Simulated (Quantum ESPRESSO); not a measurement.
**Easy axis of FePt (c/a = 1.404) with Quantum ESPRESSO**

Wanted: the anisotropy energy of FePt (c/a = 1.404) and its cost.

Method: PBE; plane waves with PseudoDojo 0.4.1 SR PBE standard potentials, then spin–orbit coupling on the fully relativistic files of the same set, in Quantum ESPRESSO 7.5.

### Step 1. Starting point

Symmetry: P4/mmm, No. 123, tetragonal system. The conventional cell has a = 2.697 Å, b = 2.697 Å, c = 3.787 Å, α = 90.00°, β = 90.00°, γ = 90.00°. Nearest to Fe lie 8 Pt at 2.69 Å and 4 Fe at 2.70 Å. Nearest to Pt lie 8 Fe at 2.69 Å and 4 Pt at 2.70 Å. Farther neighbours are not listed.

The lattice constants were typed from memory of published values and not checked against a source; the cell is strained from them at fixed volume.

### Step 2. Collinear run on scalar-relativistic files

The input, pw.in:

```
&CONTROL
  calculation = 'scf'
  prefix = 'pwscf'
  outdir = './tmp'
  pseudo_dir = './pseudo'
  disk_io = 'low'
/
&SYSTEM
  ibrav = 0
  celldm(1) = 8
  nat = 2
  ntyp = 2
  ecutwfc = 76
  nbnd = 26
  occupations = 'smearing'
  smearing = 'fd'
  degauss = 0.00367493
  nspin = 2
  starting_magnetization(1) = 0.175
  starting_magnetization(2) = 0
/
&ELECTRONS
  conv_thr = 4d-11
  electron_maxstep = 150
  mixing_beta = 0.3
/
ATOMIC_SPECIES
Fe     55.8450 Fe.upf
Pt    195.0840 Pt.upf
CELL_PARAMETERS alat
   0.6370595106028    0.0000000000000    0.0000000000000
   0.0000000000000    0.6370595106028    0.0000000000000
   0.0000000000000    0.0000000000000    0.8946105203438
ATOMIC_POSITIONS crystal
Fe      0.0000000000    0.0000000000    0.0000000000
Pt      0.5000000000    0.5000000000    0.5000000000
K_POINTS automatic
10 10 10 0 0 0
```

The run is started by

```console
$ OMP_NUM_THREADS=1 mpirun -n 4 pw.x -nk 4 -in pw.in > pw.out
```

The log of the run:

```text
Program PWSCF v.7.5 starts

     Message from routine setup:
     using ibrav=0 with symmetry is DISCOURAGED, use correct ibrav instead

     K-points division:     npool     =       4
     Subspace diagonalization in iterative solution of the eigenvalue problem:

     G-vector sticks info
     --------------------
     sticks:   dense  smooth     PW     G-vecs:    dense   smooth      PW
     Sum         633     633    193                16647    16647    2863

     Using Slab Decomposition

     bravais-lattice index     =            0
     lattice parameter (alat)  =       8.0000  a.u.
     unit-cell volume          =     185.8934 (a.u.)^3
     number of atoms/cell      =            2
     number of atomic types    =            2
     number of electrons       =        34.00
     number of Kohn-Sham states=           26
     kinetic-energy cutoff     =      76.0000  Ry
     charge density cutoff     =     304.0000  Ry
     scf convergence threshold =      4.0E-11
     mixing beta               =       0.3000
     number of iterations used =            8  plain     mixing
     Exchange-correlation= PBE
                           (   1   4   3   4   0   0   0)

     celldm(1)=   8.000000  celldm(2)=   0.000000  celldm(3)=   0.000000
     celldm(4)=   0.000000  celldm(5)=   0.000000  celldm(6)=   0.000000

     crystal axes: (cart. coord. in units of alat)
               a(1) = (   0.637060   0.000000   0.000000 )
               a(2) = (   0.000000   0.637060   0.000000 )
               a(3) = (   0.000000   0.000000   0.894611 )

     reciprocal axes: (cart. coord. in units 2 pi/alat)
               b(1) = (  1.569712  0.000000  0.000000 )
               b(2) = (  0.000000  1.569712  0.000000 )
               b(3) = (  0.000000  0.000000  1.117805 )

     PseudoPot. # 1 for Fe read from file:
     Fe.upf
     Pseudo is Norm-conserving + core correction, Zval = 16.0
     Generated using ONCVPSP code by D. R. Hamann
     Using radial grid of 1426 points,  6 beta functions with:
                l(1) =   0
                l(2) =   0
                l(3) =   1
                l(4) =   1
                l(5) =   2
                l(6) =   2

     PseudoPot. # 2 for Pt read from file:
     Pt.upf
     Pseudo is Norm-conserving + core correction, Zval = 18.0
     Generated using ONCVPSP code by D. R. Hamann
     Using radial grid of 1374 points,  8 beta functions with:
                l(1) =   0
                l(2) =   0
                l(3) =   1
                l(4) =   1
                l(5) =   2
                l(6) =   2
                l(7) =   3
                l(8) =   3

     atomic species   valence    mass     pseudopotential
     Fe               16.00    55.84500     Fe( 1.00)
     Pt               18.00   195.08400     Pt( 1.00)

     Starting magnetic structure
     atomic species   magnetization
     Fe              0.175
     Pt              0.000

     16 Sym. Ops., with inversion, found

   Cartesian axes

     site n.     atom                  positions (alat units)
         1        Fe     tau(   1) = (   0.0000000   0.0000000   0.0000000  )
         2        Pt     tau(   2) = (   0.3185298   0.3185298   0.4473053  )

     number of k points=   126  Fermi-Dirac smearing, width (Ry)=  0.0037

     Number of k-points >= 100: set verbosity='high' to print them.

     Dense  grid:    16647 G-vectors     FFT dimensions: (  30,  30,  40)

     Generating pointlists ...
     new r_m :   0.2619 (alat units)  2.0949 (a.u.) for type    1
     new r_m :   0.2619 (alat units)  2.0949 (a.u.) for type    2

     Initial potential from superposition of free atoms

     starting charge      33.9995, renormalised to      34.0000
     Starting wfcs are   20 randomized atomic wfcs +    6 random wfcs

     Self-consistent Calculation

     iteration #  1     ecut=    76.00 Ry     beta= 0.30
     Davidson diagonalization with overlap
     ethr =  1.00E-02,  avg # of iterations =  4.3

     total energy              =    -510.78307140 Ry
     estimated scf accuracy    <       2.73083936 Ry

     total magnetization       =     1.48 Bohr mag/cell
     absolute magnetization    =     1.57 Bohr mag/cell

     iteration #  2     ecut=    76.00 Ry     beta= 0.30
     Davidson diagonalization with overlap
     ethr =  8.03E-03,  avg # of iterations =  1.9

     total energy              =    -511.42149805 Ry
     estimated scf accuracy    <       7.11206464 Ry

     total magnetization       =     1.65 Bohr mag/cell
     absolute magnetization    =     1.74 Bohr mag/cell

     iteration #  3     ecut=    76.00 Ry     beta= 0.30
     Davidson diagonalization with overlap
     ethr =  8.03E-03,  avg # of iterations =  1.2

     total energy              =    -511.86083508 Ry
     estimated scf accuracy    <       0.34605718 Ry

     total magnetization       =     3.27 Bohr mag/cell
     absolute magnetization    =     3.30 Bohr mag/cell

     [... further iterations left out ...]

     iteration # 12     ecut=    76.00 Ry     beta= 0.30
     Davidson diagonalization with overlap
     ethr =  1.02E-10,  avg # of iterations =  2.4

     total energy              =    -511.89661102 Ry
     estimated scf accuracy    <          6.1E-09 Ry

     total magnetization       =     3.36 Bohr mag/cell
     absolute magnetization    =     3.54 Bohr mag/cell

     iteration # 13     ecut=    76.00 Ry     beta= 0.30
     Davidson diagonalization with overlap
     ethr =  1.80E-11,  avg # of iterations =  2.0

     total energy              =    -511.89661103 Ry
     estimated scf accuracy    <          9.2E-10 Ry

     total magnetization       =     3.36 Bohr mag/cell
     absolute magnetization    =     3.54 Bohr mag/cell

     iteration # 14     ecut=    76.00 Ry     beta= 0.30
     Davidson diagonalization with overlap
     ethr =  2.72E-12,  avg # of iterations =  2.0

     total energy              =    -511.89661103 Ry
     estimated scf accuracy    <          1.6E-10 Ry

     total magnetization       =     3.36 Bohr mag/cell
     absolute magnetization    =     3.54 Bohr mag/cell

     iteration # 15     ecut=    76.00 Ry     beta= 0.30
     Davidson diagonalization with overlap
     ethr =  4.73E-13,  avg # of iterations =  1.8

     Magnetic moment per site  (integrated on atomic sphere of radius R)
     atom   1 (R=0.262)  charge= 14.7359  magn=  3.0421
     atom   2 (R=0.262)  charge= 15.8450  magn=  0.3856

     End of self-consistent calculation

     Number of k-points >= 100: set verbosity='high' to print the bands.

     the Fermi energy is    20.7218 ev

!    total energy              =    -511.89661103 Ry
     estimated scf accuracy    <          1.5E-11 Ry
     smearing contrib. (-TS)   =      -0.00054697 Ry
     internal energy E=F+TS    =    -511.89606406 Ry

     The total energy is F=E-TS. E is the sum of the following terms:
     one-electron contribution =    -162.20065486 Ry
     hartree contribution      =     102.66873090 Ry
     xc contribution           =     -83.18952433 Ry
     ewald contribution        =    -369.17461577 Ry

     total magnetization       =     3.36 Bohr mag/cell
     absolute magnetization    =     3.54 Bohr mag/cell

     convergence has been achieved in  15 iterations

=------------------------------------------------------------------------------=
   JOB DONE.
=------------------------------------------------------------------------------=
```

Elapsed: 49 s, on 4 MPI ranks of Arm Neoverse V2, shared host; peak memory 0.44 GiB.

Spin moment in the atom's sphere by atom:

```
atom  spin moment in the atom's sphere (μB)
 Fe1                                   3.04
 Pt2                                   0.39
```

Numbers from this step:

```yaml
smearing_term_ts: 0.007442 eV
magnetization: 3.355 μB
absolute_magnetization: 3.543 μB
final_state: ferromagnetic
```

### Step 3. One pass along [001] on 10×10×10

Each pass runs in a folder of its own that holds a copy of a collinear save from that input. The collinear spin density is turned to the axis, and its potential is diagonalised once with spin–orbit coupling on fully relativistic PseudoDojo files; the sums over occupied states, with the smearing term, are then compared.

The input, pass.in:

```
&CONTROL
  calculation = 'nscf'
  prefix = 'pwscf'
  outdir = './tmp'
  pseudo_dir = './pseudo_fr'
  disk_io = 'nowf'
/
&SYSTEM
  ibrav = 0
  celldm(1) = 8
  nat = 2
  ntyp = 2
  ecutwfc = 76
  nbnd = 48
  occupations = 'smearing'
  smearing = 'fd'
  degauss = 0.00367493
  noncolin = .true.
  lspinorb = .true.
  lforcet = .true.
  starting_magnetization(1) = 0.175
  angle1(1) = 0
  angle2(1) = 0
  starting_magnetization(2) = 0
  angle1(2) = 0
  angle2(2) = 0
/
&ELECTRONS
  conv_thr = 4d-11
  electron_maxstep = 150
  mixing_beta = 0.3
  startingpot = 'file'
  startingwfc = 'random'
  diago_thr_init = 1d-09
  diago_full_acc = .true.
/
ATOMIC_SPECIES
Fe     55.8450 Fe.upf
Pt    195.0840 Pt.upf
CELL_PARAMETERS alat
   0.6370595106028    0.0000000000000    0.0000000000000
   0.0000000000000    0.6370595106028    0.0000000000000
   0.0000000000000    0.0000000000000    0.8946105203438
ATOMIC_POSITIONS crystal
Fe      0.0000000000    0.0000000000    0.0000000000
Pt      0.5000000000    0.5000000000    0.5000000000
K_POINTS automatic
10 10 10 0 0 0
```

The run is started by

```console
$ OMP_NUM_THREADS=1 mpirun -n 4 pw.x -nk 4 -in pass.in > pass.out
```

The log of the run:

```text
[banner, memory and clock lines left out]
Program PWSCF v.7.5 starts

     Fixed quantization axis for GGA:     0.000000    0.000000    1.000000
     Message from routine setup:
     using ibrav=0 with symmetry is DISCOURAGED, use correct ibrav instead

     bravais-lattice index     =            0
     lattice parameter (alat)  =       8.0000  a.u.
     unit-cell volume          =     185.8934 (a.u.)^3
     number of atoms/cell      =            2
     number of atomic types    =            2
     number of electrons       =        34.00
     number of Kohn-Sham states=           48
     kinetic-energy cutoff     =      76.0000  Ry
     charge density cutoff     =     304.0000  Ry
     Exchange-correlation= PBE
                           (   1   4   3   4   0   0   0)
     Noncollinear calculation with spin-orbit

     [... lines left out ...]
     PseudoPot. # 1 for Fe read from file:
     Fe.upf
     Pseudo is Norm-conserving + core correction, Zval = 16.0

     PseudoPot. # 2 for Pt read from file:
     Pt.upf
     Pseudo is Norm-conserving + core correction, Zval = 18.0

     atomic species   valence    mass     pseudopotential
     Fe               16.00    55.84500     Fe( 1.00)
     Pt               18.00   195.08400     Pt( 1.00)

     16 Sym. Ops., with inversion, found

   Cartesian axes

     site n.     atom                  positions (alat units)
         1        Fe     tau(   1) = (   0.0000000   0.0000000   0.0000000  )
         2        Pt     tau(   2) = (   0.3185298   0.3185298   0.4473053  )

     number of k points=   126  Fermi-Dirac smearing, width (Ry)=  0.0037

     Number of k-points >= 100: set verbosity='high' to print them.

     Dense  grid:    16647 G-vectors     FFT dimensions: (  30,  30,  40)

     Generating pointlists ...
     new r_m :   0.2619 (alat units)  2.0949 (a.u.) for type    1
     new r_m :   0.2619 (alat units)  2.0949 (a.u.) for type    2
     Message from routine read_rhog:
     some spin components not found

 -----------
Spin angles Theta, Phi (degree) =   0.0000  0.0000
 -----------

     The potential is recalculated from file :
     [... lines left out ...]
     Starting wfcs are random

     Band Structure Calculation
     Davidson diagonalization with overlap

     ethr =  1.00E-09,  avg # of iterations = 32.7

     End of band structure calculation

     Number of k-points >= 100: set verbosity='high' to print the bands.

     the Fermi energy is    20.7877 ev
     (compare with:    20.7218 eV, computed in scf)
```

Elapsed: 74 s, on 4 MPI ranks; peak memory 0.29 GiB; 4.9 min of CPU time.

### Step 4. One pass along [100] on 10×10×10

Edit pass.in of step 3 so:

```diff
@@ -21,6 +21,6 @@
   starting_magnetization(1) = 0.175
-  angle1(1) = 0
+  angle1(1) = 90
   angle2(1) = 0
   starting_magnetization(2) = 0
-  angle1(2) = 0
+  angle1(2) = 90
   angle2(2) = 0
```

The log of the run:

```text
     [... lines left out ...]
Program PWSCF v.7.5 starts
     [... lines left out ...]
     number of atoms/cell      =            2
     [... lines left out ...]
     number of electrons       =        34.00
     number of Kohn-Sham states=           48
     kinetic-energy cutoff     =      76.0000  Ry
     charge density cutoff     =     304.0000  Ry
     [... lines left out ...]
     Noncollinear calculation with spin-orbit
     [... lines left out ...]
      8 Sym. Ops., with inversion, found
     [... lines left out ...]
     number of k points=   216  Fermi-Dirac smearing, width (Ry)=  0.0037
     [... lines left out ...]
Spin angles Theta, Phi (degree) =  90.0000  0.0000
     [... lines left out ...]
     the Fermi energy is    20.7792 ev
     (compare with:    20.7218 eV, computed in scf)
```

The job ended after 2.1 min (4 MPI ranks; peak memory 0.29 GiB; 8.2 min of CPU time).

### Step 5. One pass along [001] on 14×14×14

Edit pass.in of step 4 so:

```diff
@@ -21,6 +21,6 @@
   starting_magnetization(1) = 0.175
-  angle1(1) = 90
+  angle1(1) = 0
   angle2(1) = 0
   starting_magnetization(2) = 0
-  angle1(2) = 90
+  angle1(2) = 0
   angle2(2) = 0
@@ -47,2 +47,2 @@
 K_POINTS automatic
-10 10 10 0 0 0
+14 14 14 0 0 0
```

The log of the run:

```text
     [... lines left out ...]
Program PWSCF v.7.5 starts
     [... lines left out ...]
     number of atoms/cell      =            2
     [... lines left out ...]
     number of electrons       =        34.00
     number of Kohn-Sham states=           48
     kinetic-energy cutoff     =      76.0000  Ry
     charge density cutoff     =     304.0000  Ry
     [... lines left out ...]
     Noncollinear calculation with spin-orbit
     [... lines left out ...]
     16 Sym. Ops., with inversion, found
     [... lines left out ...]
     number of k points=   288  Fermi-Dirac smearing, width (Ry)=  0.0037
     [... lines left out ...]
Spin angles Theta, Phi (degree) =   0.0000  0.0000
     [... lines left out ...]
     the Fermi energy is    20.7873 ev
     (compare with:    20.7218 eV, computed in scf)
```

Run time: 2.7 min. Hardware: 4 MPI ranks; peak memory 0.29 GiB; 11 min of CPU time.

### Step 6. One pass along [100] on 14×14×14

Edit pass.in of step 5 so:

```diff
@@ -21,6 +21,6 @@
   starting_magnetization(1) = 0.175
-  angle1(1) = 0
+  angle1(1) = 90
   angle2(1) = 0
   starting_magnetization(2) = 0
-  angle1(2) = 0
+  angle1(2) = 90
   angle2(2) = 0
```

The log of the run:

```text
     [... lines left out ...]
Program PWSCF v.7.5 starts
     [... lines left out ...]
     number of atoms/cell      =            2
     [... lines left out ...]
     number of electrons       =        34.00
     number of Kohn-Sham states=           48
     kinetic-energy cutoff     =      76.0000  Ry
     charge density cutoff     =     304.0000  Ry
     [... lines left out ...]
     Noncollinear calculation with spin-orbit
     [... lines left out ...]
      8 Sym. Ops., with inversion, found
     [... lines left out ...]
     number of k points=   512  Fermi-Dirac smearing, width (Ry)=  0.0037
     [... lines left out ...]
Spin angles Theta, Phi (degree) =  90.0000  0.0000
     [... lines left out ...]
     the Fermi energy is    20.7832 ev
     (compare with:    20.7218 eV, computed in scf)
```

Wall time 4.8 min (4 MPI ranks); peak memory 0.29 GiB.

### Step 7. The smearing term

The sum of energies times occupations is what pw.x prints as eband (for fewer than 100 k points). With Fermi–Dirac smearing the quantity to compare holds −TS as well, computed here from the energies and weights in the run's XML file (meV a cell, from the first axis, mesh 14×14×14):

```
 axis  plain sum      −TS  free energy
[001]     0.0000   0.0000       0.0000
[100]     3.0488  -0.0816       2.9672
```

### Step 8. Side by side

A pass yields neither state nor moment: for the force theorem these columns are the collinear run's. Anisotropy, by row:

```
          way      mesh   axis          state  energy less the first axis' (meV a primitive cell)  largest spin moment (μB)  CPU time (s)
force theorem  10x10x10  [001]  ferromagnetic                                                   0                     3.042         295.4
force theorem  10x10x10  [100]  ferromagnetic                                               3.229                     3.042         491.8
force theorem  14x14x14  [001]  ferromagnetic                                                   0                     3.042         646.5
force theorem  14x14x14  [100]  ferromagnetic                                               2.967                     3.042          1143
```

### Step 9. Results

| Quantity | Value |
| --- | --- |
| state | ferromagnetic |
| largest spin moment | 3.04 μB |
| easy axis of those tried, on this mesh | [001] |
| energy along [100] less [001] (force theorem) | 2.97 meV a primitive cell, 17 MJ/m³ |

In words: On 14×14×14 the smearing term changes the differences by under a twentieth of the largest. On this mesh the moments prefer [001] among the axes tried. By the force theorem the difference for the second axis goes 3.2 meV on 10×10×10 and 3.0 meV on 14×14×14, settled within a tenth between the last two meshes. Shape anisotropy is not included. The moments were started parallel in the primitive cell; if the crystal orders otherwise, its anisotropy is another. The cutoff lies under the 90 Ry that these files are usually run at.

[Logs and program files are shortened in this print: banners, set-up blocks, solver, clock and traceback lines can be left out without a mark of their own.]

[Logs are printed without paths, hosts, clocks, repeated set-up lines and the standing remarks that a program may print on its own settings, such as how far it seeks lower states.]

[Hosts, paths, dates, database ids (printed as entryN), source tags and the programs' standing remarks are cut or masked in the printed files.]

[Where a cell is said to come from a database of computed structures, the database is the Materials Project.]
